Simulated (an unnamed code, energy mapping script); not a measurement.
## CrN in the zinc-blende structure: energy mapping under PBE+U (3.85 eV)

Aim: the exchange couplings of CrN in the zinc-blende structure from the energies of a few collinear orders, and the ordering temperature that they give.

Method: PBE with U = 3.85 eV on Cr d, ortho-atomic projectors; plane waves, U on orthogonalised atomic orbitals unless named otherwise, collinear spin, no spin–orbit coupling, in the unnamed code.

Most raw output is cut from this account.

### 1. The structure

It takes space group F-43m (No. 216, cubic). The conventional cell has a = 4.592 Å, b = 4.592 Å, c = 4.592 Å, α = 90.00°, β = 90.00°, γ = 90.00°. Nearest to Cr lie 4 N at 1.99 Å. N has 4 Cr at 1.99 Å nearest. zincblende prototype, lattice guessed from radii. Farther neighbours and most contacts between anions are not listed.

This cell was built for the study (zincblende prototype, lattice guessed from radii), not taken from an experiment; the compound need not form in this structure.

The cell was relaxed beforehand in the unnamed code under PBE with U = 4.02 eV on Cr d, ortho-atomic projectors, from parallel moments.

The U corrects the self-interaction that lets semilocal functionals spread d and f electrons too far. Its value here is typed, not computed.

### 2. Probe run

One run in the crystal's own cell, under PBEsol with U = 3.85 eV on Cr d, ortho-atomic projectors, shows which elements keep a moment. Transition or f elements with 0.3 μB or more enter the spin model; moments induced on other atoms do not.

File input.yaml:

```yaml
crystal:
  lattice:
    - [0.0, 2.295917389, 2.295917389]
    - [2.295917389, 0.0, 2.295917389]
    - [2.295917389, 2.295917389, 0.0]
  atoms:
    - { symbol: Cr, position: [0.0, 0.0, 0.0], spin: 3.0 }
    - { symbol: "N", position: [0.25, 0.25, 0.25] }
magnetization:
  spin_polarized: true
kpoints:
  mp_grid: { grid: [10, 10, 10] }
hamiltonian:
  xc: pbesol
  hubbard:
    sites: [{ species: Cr, l: d, u_eff: 3.85 }]
    projectors: ortho-atomic
scf:
  occupations: { method: fermi_dirac, width: 0.05 }
output:
  eigenvalues: true
```

Launch:

```console
> dft run input.yaml --threads 4 --pin off --max-ram 8192MiB --backend cpu --events-out ev --progress --plain --runs-dir out
```

Elapsed: 2 s, on 4 threads of Arm Neoverse V1, shared host; peak memory 0.31 GiB; 6.7 s of CPU time.

Spin moment in the sphere by atom:

```
atom  spin moment in the sphere (μB)
 Cr1                            2.69
  N2                           -0.44
```

The run ends ferromagnetic; Cr carries the moments.

### 3. A run to fix the orbital filling

A corrected shell can settle in several orbital fillings. One parallel run, with an occupation width a fifth wider than the orders use, therefore is to supply the occupation matrices. All orders start from them.

input.yaml, the sections that differ from step 2:

```yaml
kpoints:
  mp_grid: { grid: [14, 14, 14] }
hamiltonian:
  xc: pbe
  hubbard:
    sites: [{ species: Cr, l: d, u_eff: 3.85 }]
    projectors: ortho-atomic
scf:
  occupations: { method: fermi_dirac, width: 0.036 }
# crystal, magnetization, output: as in step 2
```

Elapsed: 3.8 s, on 4 threads; peak memory 0.37 GiB.

Numbers from this step:

```
final state                       : ferromagnetic
electrons in the corrected shells : 4.596 e
largest moment                    : 2.708 μB
```

### 4. Parallel start in cell A (4 atoms)

The parallel order is the zero of energy for this cell and mesh.

File input.yaml:

```yaml
crystal:
  lattice:
    - [0.0, -2.295917389, -2.295917389]
    - [-2.295917389, 0.0, -2.295917389]
    - [2.295917389, 2.295917389, -4.591834778]
  atoms:
    - { symbol: Cr, position: [0.5, 0.5, 0.5], spin: 3.0 }
    - { symbol: Cr, position: [0.0, 0.0, 0.0], spin: 3.0 }
    - { symbol: "N", position: [0.125, 0.125, 0.625] }
    - { symbol: "N", position: [0.625, 0.625, 0.125] }
magnetization:
  spin_polarized: true
kpoints:
  mp_grid: { grid: [13, 13, 13] }
hamiltonian:
  xc: pbe
  hubbard:
    sites:
      - { species: Cr, l: d, u_eff: 3.85 }
      - { site: 0, l: d, u_eff: 3.85, starting_ns: [{ spin: up, occupation_matrix: cr1_major }, { spin: down, occupation_matrix: cr1_minor }] }
      - { site: 1, l: d, u_eff: 3.85, starting_ns: [{ spin: up, occupation_matrix: cr1_major }, { spin: down, occupation_matrix: cr1_minor }] }
    projectors: ortho-atomic
    occupation_matrices:
      cr1_major:
        matrix:
          - [0.939, 0.0, 0.0, 0.0, 0.0]
          - [0.0, 0.716, 0.0, 0.0, 0.0]
          - [0.0, 0.0, 0.716, 0.0, 0.0]
          - [0.0, 0.0, 0.0, 0.939, 0.0]
          - [0.0, 0.0, 0.0, 0.0, 0.716]
      cr1_minor:
        matrix:
          - [0.068, 0.0, 0.0, 0.0, 0.0]
          - [0.0, 0.145, 0.0, 0.0, 0.0]
          - [0.0, 0.0, 0.145, 0.0, 0.0]
          - [0.0, 0.0, 0.0, 0.068, 0.0]
          - [0.0, 0.0, 0.0, 0.0, 0.145]
scf:
  occupations: { method: fermi_dirac, width: 0.03 }
output:
  eigenvalues: true
  write_density: true
  write_potential: true
  elf: true
  volumetric_format: npy
```

Wall time 32 s (4 threads); peak memory 0.86 GiB.

Spin moment in the sphere by atom:

```
atom  spin moment in the sphere (μB)
 Cr1                            2.71
 Cr2                            2.71
  N3                           -0.44
  N4                           -0.44
```

The run ends ferromagnetic.

Spin density in the ac plane at fractional y = 0.000, with atoms of Cr within 0.2 Å of it.

Values in e/Å³, 24 rows by 14 columns, each cell a mean:
```
 3.8  3.2  1.7  0.7  0.2  0.1  0.0  0.0  0.0  0.1  0.2  0.5  1.2  2.6
 1.9  1.8  1.2  0.6  0.2  0.1  0.0  0.0  0.0  0.0  0.1  0.3  0.6  1.3
 0.7  0.7  0.6  0.4  0.2  0.1  0.0  0.0  0.0  0.0  0.1  0.1  0.3  0.5
 0.2  0.2  0.2  0.2  0.1  0.1  0.0  0.0  0.0  0.0  0.0  0.1  0.1  0.2
 0.0  0.0  0.0  0.0  0.0  0.0  0.0  0.0  0.0  0.0  0.0  0.0  0.0  0.0
-0.1 -0.1 -0.1 -0.1  0.0  0.0  0.0  0.0  0.0  0.0  0.0  0.0  0.0  0.0
-0.1 -0.2 -0.2 -0.2 -0.1 -0.1  0.0  0.0  0.0  0.0  0.0  0.0  0.0 -0.1
-0.2 -0.3 -0.4 -0.3 -0.2 -0.1  0.0  0.0  0.0  0.0  0.0  0.0  0.0 -0.1
-0.1 -0.3 -0.4 -0.4 -0.3 -0.1 -0.1  0.0  0.0  0.0  0.0  0.0  0.0  0.0
-0.1 -0.2 -0.3 -0.3 -0.2 -0.1 -0.1  0.0  0.0  0.0  0.0  0.0  0.0  0.0
 0.0 -0.1 -0.1 -0.2 -0.1 -0.1  0.0  0.0  0.0  0.0  0.0  0.0  0.0  0.0
 0.0  0.0  0.0 -0.1 -0.1  0.0  0.0  0.0  0.0  0.0  0.0  0.0  0.0  0.0
 0.0  0.0  0.0  0.0  0.0  0.0  0.0  0.0  0.0  0.0  0.0  0.0  0.0  0.0
 0.0  0.0  0.0  0.0  0.0  0.0  0.0  0.0  0.0  0.0  0.0  0.0  0.0  0.0
 0.0  0.0  0.0  0.0  0.0  0.0  0.0  0.0  0.0  0.0  0.0  0.0  0.0  0.0
 0.0  0.0  0.0  0.0  0.0  0.0  0.0  0.0  0.0  0.0  0.0  0.0  0.0  0.0
 0.0  0.0  0.0  0.0  0.0  0.0  0.0  0.0  0.0  0.0  0.0  0.0  0.0  0.0
 0.0  0.0  0.0  0.0  0.0  0.0  0.0  0.0  0.0  0.0  0.0  0.0  0.1  0.0
 0.1  0.1  0.0  0.0  0.0  0.0  0.0  0.0  0.0  0.0  0.1  0.1  0.1  0.1
 0.2  0.1  0.1  0.0  0.0  0.0  0.0  0.0  0.0  0.1  0.1  0.2  0.2  0.2
 0.5  0.4  0.2  0.1  0.0  0.0  0.0  0.0  0.0  0.1  0.2  0.3  0.5  0.6
 1.5  1.0  0.5  0.2  0.1  0.0  0.0  0.0  0.0  0.1  0.3  0.7  1.2  1.6
 3.4  2.2  1.0  0.4  0.1  0.0  0.0  0.0  0.0  0.1  0.3  0.8  1.9  3.1
 4.9  3.4  1.6  0.5  0.2  0.1  0.0  0.0  0.0  0.1  0.2  0.7  1.9  3.8
```
Columns run along a (3.2 Å), rows up along c (5.6 Å). Atoms in or near the plane, at fractional coordinates: Cr at (0.00, 0.00).

ELF in the ac plane at fractional y = 0.000, with atoms of Cr within 0.2 Å of it. It is the smooth field of the valence electrons, not physical close to the nuclei.

Values, 24 rows by 14 columns, each cell a mean:
```
0.91 0.89 0.78 0.51 0.19 0.15 0.26 0.34 0.31 0.18 0.15 0.37 0.69 0.86
0.77 0.77 0.68 0.47 0.20 0.12 0.16 0.21 0.21 0.15 0.12 0.23 0.48 0.68
0.46 0.47 0.42 0.29 0.16 0.11 0.11 0.13 0.13 0.12 0.11 0.13 0.23 0.36
0.22 0.23 0.21 0.18 0.16 0.13 0.10 0.08 0.08 0.08 0.10 0.13 0.16 0.19
0.44 0.46 0.46 0.42 0.36 0.26 0.16 0.09 0.06 0.06 0.11 0.19 0.29 0.37
0.76 0.80 0.80 0.77 0.68 0.52 0.32 0.16 0.07 0.06 0.12 0.26 0.46 0.64
0.80 0.79 0.78 0.79 0.78 0.69 0.50 0.26 0.11 0.07 0.12 0.29 0.52 0.71
0.79 0.73 0.66 0.68 0.77 0.76 0.62 0.38 0.17 0.09 0.12 0.27 0.52 0.72
0.79 0.74 0.62 0.62 0.74 0.79 0.70 0.47 0.23 0.10 0.11 0.22 0.46 0.69
0.78 0.80 0.75 0.73 0.78 0.80 0.73 0.53 0.28 0.13 0.11 0.17 0.36 0.61
0.69 0.78 0.81 0.81 0.81 0.79 0.70 0.53 0.30 0.15 0.11 0.14 0.25 0.47
0.51 0.65 0.72 0.75 0.75 0.71 0.62 0.46 0.28 0.16 0.11 0.12 0.18 0.31
0.32 0.43 0.51 0.55 0.56 0.52 0.45 0.35 0.24 0.16 0.12 0.12 0.15 0.21
0.19 0.23 0.27 0.30 0.31 0.30 0.26 0.22 0.18 0.15 0.13 0.13 0.14 0.15
0.12 0.12 0.13 0.13 0.14 0.14 0.13 0.12 0.12 0.13 0.13 0.14 0.14 0.13
0.11 0.09 0.08 0.08 0.08 0.08 0.08 0.08 0.09 0.11 0.13 0.14 0.14 0.13
0.11 0.10 0.09 0.09 0.10 0.10 0.10 0.09 0.09 0.10 0.11 0.13 0.13 0.13
0.11 0.11 0.12 0.14 0.16 0.17 0.17 0.15 0.13 0.11 0.11 0.11 0.11 0.11
0.10 0.11 0.14 0.19 0.26 0.31 0.30 0.26 0.19 0.13 0.11 0.09 0.09 0.09
0.16 0.13 0.14 0.21 0.34 0.43 0.45 0.39 0.28 0.16 0.12 0.14 0.17 0.18
0.44 0.32 0.19 0.18 0.33 0.49 0.53 0.49 0.36 0.18 0.17 0.30 0.44 0.49
0.75 0.62 0.37 0.19 0.26 0.47 0.56 0.54 0.40 0.19 0.22 0.47 0.69 0.77
0.90 0.82 0.59 0.28 0.18 0.37 0.52 0.54 0.41 0.19 0.23 0.54 0.79 0.89
0.94 0.90 0.74 0.42 0.16 0.24 0.42 0.48 0.38 0.19 0.20 0.50 0.79 0.92
```
Columns run along a (3.2 Å), rows up along c (5.6 Å). Atoms in or near the plane, at fractional coordinates: Cr at (0.00, 0.00).

### 5. Run 2 (compensated +−; cell A, 4 atoms)

This order reverses 6 of the 12 neighbours at 3.25 Å, 6 of the 6 neighbours at 4.59 Å and 12 of the 24 neighbours at 5.62 Å, counted for an average magnetic atom.

input.yaml, as its differences from that of step 4:

```diff
@@ -7,3 +7,3 @@
     - { symbol: Cr, position: [0.5, 0.5, 0.5], spin: 3.0 }
-    - { symbol: Cr, position: [0.0, 0.0, 0.0], spin: 3.0 }
+    - { symbol: Cr, position: [0.0, 0.0, 0.0], spin: -3.0 }
     - { symbol: "N", position: [0.125, 0.125, 0.625] }
@@ -20,3 +20,3 @@
       - { site: 0, l: d, u_eff: 3.85, starting_ns: [{ spin: up, occupation_matrix: cr1_major }, { spin: down, occupation_matrix: cr1_minor }] }
-      - { site: 1, l: d, u_eff: 3.85, starting_ns: [{ spin: up, occupation_matrix: cr1_major }, { spin: down, occupation_matrix: cr1_minor }] }
+      - { site: 1, l: d, u_eff: 3.85, starting_ns: [{ spin: up, occupation_matrix: cr1_minor }, { spin: down, occupation_matrix: cr1_major }] }
     projectors: ortho-atomic
```

Run time: 21 s. Hardware: 4 threads; peak memory 0.8 GiB.

Spin moment in the sphere by atom:

```
atom  spin moment in the sphere (μB)
 Cr1                            2.46
 Cr2                           -2.46
  N3                           -0.28
  N4                            0.28
```

The run ends antiferromagnetic, 283.44 meV a magnetic atom above the parallel order of its cell, a difference that unlike orbital or electronic states can set, not exchange alone (energies taken at zero occupation width, not the printed F).

Spin density in the ac plane at fractional y = 0.000, with atoms of Cr within 0.2 Å of it.

Ten even steps from '0' (-4.8 e/Å³) to '9' (0.0 e/Å³):
```
12579999999999864
55678999999999976
88889999999999988
99999999999999999
99999999999999999
99999999999999999
99999999999999999
99999999999999999
99999999999999999
99999999999999999
99999999999999999
99999999999999999
99999999999999999
99999999999999999
99999999999999999
99999999999999999
99999999999999999
99999999999999999
99999999999999999
99999999999999999
99999999999999999
99999999999999999
99999999999999999
99999999999999999
99999999999999999
88899999999999888
56799999999998765
24689999999999752
01589999999999851
```
Columns run along a (3.2 Å), rows up along c (5.6 Å). Atoms in or near the plane, at fractional coordinates: Cr at (0.00, 0.00).

ELF in the ac plane at fractional y = 0.000, with atoms of Cr within 0.2 Å of it. It is the smooth field of the valence electrons, not physical close to the nuclei.

Ten even steps from '_' (0.06) to '@' (0.95):
```
@@@@@@##--..__..----::..__..++%%@@
%%%%%%##==..__....::::..__..--**%%
******++--..______....______..--++
::::::::..____________________....
............__________________....
==========--::..____________..::--
##%%%%%%##**==--..________..::==**
%%%%%%%%%%%%**++::________..--++##
%%%%######%%##**==..______..--**##
%%##**++**##%%##++::______..--++##
%%%%##++**##%%##**--..______::++##
%%%%%%####%%%%%%**==..______..==**
##%%%%%%%%%%%%##**==::______..--++
++####%%%%%%%%##**==::..______..--
--++****####**++==--::..______..::
::::--========----::......____....
........::::::....................
______________________............
________________________..........
________________________..........
__________________________........
________............______________
______....::::::::::..____________
______....----==----::..__________
--::..__..--==++====::..__..::----
**++--....::==++++==--....::++**##
%%%%**--....--++++++--....--##%%@@
@@@@%%++..__::==++++--....--##@@@@
@@@@%%**::__..--====--..__::**%%@@
```
Columns run along a (3.2 Å), rows up along c (5.6 Å). Atoms in or near the plane, at fractional coordinates: Cr at (0.00, 0.00).

### 6. Order 3: parallel, cell B of 4 atoms

A new cell needs its own zero of energy.

This run holds the same structure in another cell (c 5.624 → 4.592 Å, α 73.2 → 90.0°, β 73.2 → 90.0°, γ 60.0 → 90.0°).

File input.yaml:

```yaml
crystal:
  lattice:
    - [0.0, -2.295917389, -2.295917389]
    - [0.0, 2.295917389, -2.295917389]
    - [4.591834778, 0.0, 0.0]
  atoms:
    - { symbol: Cr, position: [0.5, 0.5, 0.5], spin: 3.0 }
    - { symbol: Cr, position: [0.0, 0.0, 0.0], spin: 3.0 }
    - { symbol: "N", position: [0.0, 0.5, 0.75] }
    - { symbol: "N", position: [0.5, 0.0, 0.25] }
magnetization:
  spin_polarized: true
kpoints:
  mp_grid: { grid: [11, 11, 8] }
hamiltonian:
  xc: pbe
  hubbard:
    sites:
      - { species: Cr, l: d, u_eff: 3.85 }
      - { site: 0, l: d, u_eff: 3.85, starting_ns: [{ spin: up, occupation_matrix: cr1_major }, { spin: down, occupation_matrix: cr1_minor }] }
      - { site: 1, l: d, u_eff: 3.85, starting_ns: [{ spin: up, occupation_matrix: cr1_major }, { spin: down, occupation_matrix: cr1_minor }] }
    projectors: ortho-atomic
    occupation_matrices:
      cr1_major:
        matrix:
          - [0.939, 0.0, 0.0, 0.0, 0.0]
          - [0.0, 0.716, 0.0, 0.0, 0.0]
          - [0.0, 0.0, 0.716, 0.0, 0.0]
          - [0.0, 0.0, 0.0, 0.939, 0.0]
          - [0.0, 0.0, 0.0, 0.0, 0.716]
      cr1_minor:
        matrix:
          - [0.068, 0.0, 0.0, 0.0, 0.0]
          - [0.0, 0.145, 0.0, 0.0, 0.0]
          - [0.0, 0.0, 0.145, 0.0, 0.0]
          - [0.0, 0.0, 0.0, 0.068, 0.0]
          - [0.0, 0.0, 0.0, 0.0, 0.145]
scf:
  occupations: { method: fermi_dirac, width: 0.03 }
output:
  eigenvalues: true
```

Run time: 15 s. Hardware: 4 threads; peak memory 0.56 GiB; 53 s of CPU time.

The run ends ferromagnetic. For each magnetic atom its energy differs from the parallel run of the first cell by -1.43 meV, an error that one common reference would have brought in.

### 7. Run 4 (compensated +−; cell B, 4 atoms)

This order reverses 8 of the 12 neighbours at 3.25 Å, 0 of the 6 neighbours at 4.59 Å and 16 of the 24 neighbours at 5.62 Å, counted for an average magnetic atom.

input.yaml, as its differences from that of step 6:

```diff
@@ -7,3 +7,3 @@
     - { symbol: Cr, position: [0.5, 0.5, 0.5], spin: 3.0 }
-    - { symbol: Cr, position: [0.0, 0.0, 0.0], spin: 3.0 }
+    - { symbol: Cr, position: [0.0, 0.0, 0.0], spin: -3.0 }
     - { symbol: "N", position: [0.0, 0.5, 0.75] }
@@ -20,3 +20,3 @@
       - { site: 0, l: d, u_eff: 3.85, starting_ns: [{ spin: up, occupation_matrix: cr1_major }, { spin: down, occupation_matrix: cr1_minor }] }
-      - { site: 1, l: d, u_eff: 3.85, starting_ns: [{ spin: up, occupation_matrix: cr1_major }, { spin: down, occupation_matrix: cr1_minor }] }
+      - { site: 1, l: d, u_eff: 3.85, starting_ns: [{ spin: up, occupation_matrix: cr1_minor }, { spin: down, occupation_matrix: cr1_major }] }
     projectors: ortho-atomic
```

Elapsed: 6.2 s, on 4 threads; peak memory 0.54 GiB; 24 s of CPU time.

The run ends antiferromagnetic, 391.06 meV a magnetic atom above the parallel order of its cell, a difference that unlike orbital or electronic states can set, not exchange alone (energies taken at zero occupation width, not the printed F).

### 8. Run 5 (parallel; cell C, 6 atoms)

File input.yaml:

```yaml
crystal:
  lattice:
    - [0.0, 2.295917389, 2.295917389]
    - [0.0, 2.295917389, -2.295917389]
    - [-6.887752167, -2.295917389, 0.0]
  atoms:
    - { symbol: Cr, position: [0.0, 0.0, 0.0], spin: 3.0 }
    - { symbol: Cr, position: [0.333333333, 0.333333333, 0.666666667], spin: 3.0 }
    - { symbol: Cr, position: [0.666666667, 0.666666667, 0.333333333], spin: 3.0 }
    - { symbol: "N", position: [0.416666667, 0.916666667, 0.833333333] }
    - { symbol: "N", position: [0.75, 0.25, 0.5] }
    - { symbol: "N", position: [0.083333333, 0.583333333, 0.166666667] }
magnetization:
  spin_polarized: true
kpoints:
  mp_grid: { grid: [11, 11, 11] }
hamiltonian:
  xc: pbe
  hubbard:
    sites:
      - { species: Cr, l: d, u_eff: 3.85 }
      - { site: 0, l: d, u_eff: 3.85, starting_ns: [{ spin: up, occupation_matrix: cr1_major }, { spin: down, occupation_matrix: cr1_minor }] }
      - { site: 1, l: d, u_eff: 3.85, starting_ns: [{ spin: up, occupation_matrix: cr1_major }, { spin: down, occupation_matrix: cr1_minor }] }
      - { site: 2, l: d, u_eff: 3.85, starting_ns: [{ spin: up, occupation_matrix: cr1_major }, { spin: down, occupation_matrix: cr1_minor }] }
    projectors: ortho-atomic
    occupation_matrices:
      cr1_major:
        matrix:
          - [0.939, 0.0, 0.0, 0.0, 0.0]
          - [0.0, 0.716, 0.0, 0.0, 0.0]
          - [0.0, 0.0, 0.716, 0.0, 0.0]
          - [0.0, 0.0, 0.0, 0.939, 0.0]
          - [0.0, 0.0, 0.0, 0.0, 0.716]
      cr1_minor:
        matrix:
          - [0.068, 0.0, 0.0, 0.0, 0.0]
          - [0.0, 0.145, 0.0, 0.0, 0.0]
          - [0.0, 0.0, 0.145, 0.0, 0.0]
          - [0.0, 0.0, 0.0, 0.068, 0.0]
          - [0.0, 0.0, 0.0, 0.0, 0.145]
scf:
  occupations: { method: fermi_dirac, width: 0.03 }
output:
  eigenvalues: true
```

Elapsed: 36 s, on 4 threads; peak memory 0.83 GiB; 2.3 min of CPU time.

The run ends ferromagnetic. For each magnetic atom its energy differs from the parallel run of the first cell by -0.50 meV, an error that one common reference would have brought in.

### 9. Order 6: uncompensated ++−, cell C of 6 atoms

This order reverses 5.33 of the 12 neighbours at 3.25 Å, 1.33 of the 6 neighbours at 4.59 Å and 16 of the 24 neighbours at 5.62 Å, counted for an average magnetic atom.

input.yaml, as its differences from that of step 8:

```diff
@@ -8,3 +8,3 @@
     - { symbol: Cr, position: [0.333333333, 0.333333333, 0.666666667], spin: 3.0 }
-    - { symbol: Cr, position: [0.666666667, 0.666666667, 0.333333333], spin: 3.0 }
+    - { symbol: Cr, position: [0.666666667, 0.666666667, 0.333333333], spin: -3.0 }
     - { symbol: "N", position: [0.416666667, 0.916666667, 0.833333333] }
@@ -23,3 +23,3 @@
       - { site: 1, l: d, u_eff: 3.85, starting_ns: [{ spin: up, occupation_matrix: cr1_major }, { spin: down, occupation_matrix: cr1_minor }] }
-      - { site: 2, l: d, u_eff: 3.85, starting_ns: [{ spin: up, occupation_matrix: cr1_major }, { spin: down, occupation_matrix: cr1_minor }] }
+      - { site: 2, l: d, u_eff: 3.85, starting_ns: [{ spin: up, occupation_matrix: cr1_minor }, { spin: down, occupation_matrix: cr1_major }] }
     projectors: ortho-atomic
```

Elapsed: 2.9 min, on 4 threads; peak memory 2 GiB.

The run ends ferrimagnetic, 260.36 meV a magnetic atom above the parallel order of its cell, a difference that unlike orbital or electronic states can set, not exchange alone (energies taken at zero occupation width, not the printed F).

(Continued in part 2 of 2.)

[Logs and program files are shortened in this print: banners, set-up blocks, solver, clock and traceback lines can be left out without a mark of their own.]

[Logs are printed without paths, hosts, clocks, repeated set-up lines and the standing remarks that a program may print on its own settings, such as how far it seeks lower states.]

[Hosts, paths, dates, database ids (printed as entryN), source tags and the programs' standing remarks are cut or masked in the printed files.]

[Where a cell is said to come from a database of computed structures, the database is the Materials Project.]
